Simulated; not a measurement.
The electronic bands computed for WGe2N4 bilayer, AB.

Method: plane-wave DFT, PBE-D3(BJ), built-in PAW. Settings: cutoff 420 eV, 18×18×1 k-mesh, Fermi-Dirac occupations, smearing width 0.05 eV, 2 layers, stack WGe2N4 bilayer (AB), PAW set soft 2. The program's warnings: xc potential rough in thin density. Semilocal functionals give gaps that are too small, and excitons are not included. The field series itself is without spin-orbit coupling. The outer anions sit over the metal atoms, one of several polytypes of such layers and not the lowest for every compound.

The electronic bands at the labelled points (eV, zero at the Fermi level of the run, which the smearing sets inside the gap):

```csv
point,band 59,band 60,band 61,band 62,band 63,band 64,band 65,band 66
Γ,-3.20,-2.66,-1.03,-0.79,1.10,1.23,1.33,1.48
halfway,-3.22,-2.96,-1.81,-1.70,1.33,1.48,1.80,1.95
M,-3.34,-3.24,-2.13,-2.02,1.52,1.64,1.71,1.81
halfway,-3.26,-3.11,-1.87,-1.75,1.51,1.62,2.46,2.58
K,-2.93,-2.82,-1.43,-1.32,0.68,0.79,2.73,2.79
halfway,-3.28,-3.06,-2.00,-1.89,1.48,1.59,2.18,2.29
Γ,-3.20,-2.66,-1.03,-0.79,1.10,1.23,1.33,1.48
```

Q: What does this show?

The path shows an indirect gap of 1.44 eV (valence top between Γ and M, conduction bottom at K). The least direct gap is 1.89 eV. The 124 valence electrons fill 62 bands exactly, which allows a gap.

Measured cost of this study's runs, whether or not they are used above (Ge2WN4, 14 atoms, cutoff 420 eV), all on 8 threads of Intel Xeon Platinum 8581C at 2.10GHz (Emerald Rapids), shared host:

| run | level | k-mesh | runs | wall time |
| --- | --- | --- | --- | --- |
| cell relaxation | PBE-D3(BJ) | 12×12×1 | 1 | 76 s |
| SCF, bands and DOS | PBE-D3(BJ) | 18×18×1 | 2 | 28 to 33 s each |
| SCF and bands | PBE-D3(BJ) | 18×18×1 | 3 | 14 to 17 s each |
| SCF and bands | PBE, spin-orbit | 12×12×1 | 2 | 65 to 69 s each |
| SCF and bands (altered settings) | PBE-D3(BJ) | 18×18×1 | 2 | 13 to 14 s each |

[Logs are printed without paths, hosts, clocks, repeated set-up lines and the standing remarks that a program may print on its own settings, such as how far it seeks lower states.]

[Hosts, paths, dates, database ids (printed as entryN), source tags and the programs' standing remarks are cut or masked in the printed files.]

[Maps of the electrostatic potential energy from the program leave out the sawtooth potential of an applied field or a dipole correction, so their vacuum need not be flat; planar profiles and work functions include it.]
